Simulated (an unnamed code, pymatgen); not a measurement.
# From a powder pattern to the unit cell

A single-phase powder gives the lines below with X-rays of λ = 0.6887 Å. It contains Sn, Se, Ga, Cu and O.

The pattern is calculated, not measured: kinematic powder X-ray diffraction, neutral independent atoms without anomalous dispersion, Lorentz-polarisation factor of an unpolarised beam without monochromator (pymatgen; isotropic B of 0.92 Å² (Sn), 0.99 Å² (Se), 1.05 Å² (Ga), 1.41 Å² (Cu) and 2.03 Å² (O)). The library's third form-factor coefficient of Sn was corrected from 2.118 to 2.78. Listed are lines of intensity 1 or more between 1° and 16°.

| 2θ (°) | I |
| --- | --- |
| 7.398 | 2.4 |
| 8.291 | 5.7 |
| 9.053 | 4.5 |
| 10.281 | 20.9 |
| 11.885 | 3.2 |
| 12.678 | 65.7 |
| 13.369 | 9.5 |
| 13.858 | 1.9 |
| 14.014 | 100.0 |
| 14.827 | 4.9 |
| 14.868 | 6.4 |

Find the lattice, the cell and the symmetry.

The lines index on monoclinic axes, where 1/d² = h²a*² + k²b*² + l²c*² + 2hl a*c* cos β*. Least squares over the listed lines gives a*² = 0.035294, b*² = 0.008775, c*² = 0.067703 and 2a*c* cos β* = 0.059242 Å⁻².

```
2θ (°)  1/d² obs     hkl  1/d² calc
 7.398   0.03510     020    0.03510
 8.291   0.04407     110    0.04407
 9.053   0.05253  1 1 -1    0.05253
10.281   0.06770     001    0.06770
11.885   0.09039  2 0 -1    0.09040
12.678   0.10281     021    0.10280
13.369   0.11427     130    0.11427
13.858   0.12274  1 3 -1    0.12273
14.014   0.12550  2 2 -1    0.12550
14.827   0.14040     040    0.14040
14.868   0.14118     200    0.14118
```

Cell: a = 6.6913 Å, b = 10.6750 Å, c = 4.8313 Å, β = 127.30°; volume 274.5 Å³. Other choices of a and c in the same plane describe the same lattice.

All indices obey h+k=2n, so the lattice is C-centred (C). The space group sets no further condition on zones or rows. Absences alone leave C2, Cm and C2/m; intensities must choose among them.

The lines alone don't give the cell's content. In the model, 2 formula units of GaCu2SnSe2O2 fill the cell, 17.2 Å³ a site, density 6.11 g/cm³.

The pattern was computed from this structure, GaCu₂SnSe₂O₂, C2 (no. 5):

| site | atom | x | y | z |
| --- | --- | --- | --- | --- |
| 2a | Sn | 1/2 | 0.9373 | 0 |
| 4c | Se | 0.7279 | 0.6435 | 0.9721 |
| 2b | Ga | 0 | 0.7655 | 1/2 |
| 2a | Cu | 0 | 0.9788 | 0 |
| 2b | Cu | 1/2 | 0.7970 | 1/2 |
| 4c | O | 0.1917 | 0.8710 | 0.4329 |

A made-up structure: cell and coordinates come from a PBEsol relaxation of a made-up starting structure.

Run times and hardware (GaCu2SnSe2O2), all on 4 threads of Arm Neoverse V1, shared host:

| program | run | level | atoms | k-mesh | cutoff | wall time |
| --- | --- | --- | --- | --- | --- | --- |
| pymatgen | X-ray powder pattern | – | – | – | – | 1.4 s |
| unnamed code | cell relaxation | PBEsol, spin-polarised | 8 | 6×6×7 | 420 eV | 19 min |

[Logs are printed without paths, hosts, clocks, repeated set-up lines and the standing remarks that a program may print on its own settings, such as how far it seeks lower states.]

[A formula made up here can match a known compound.]
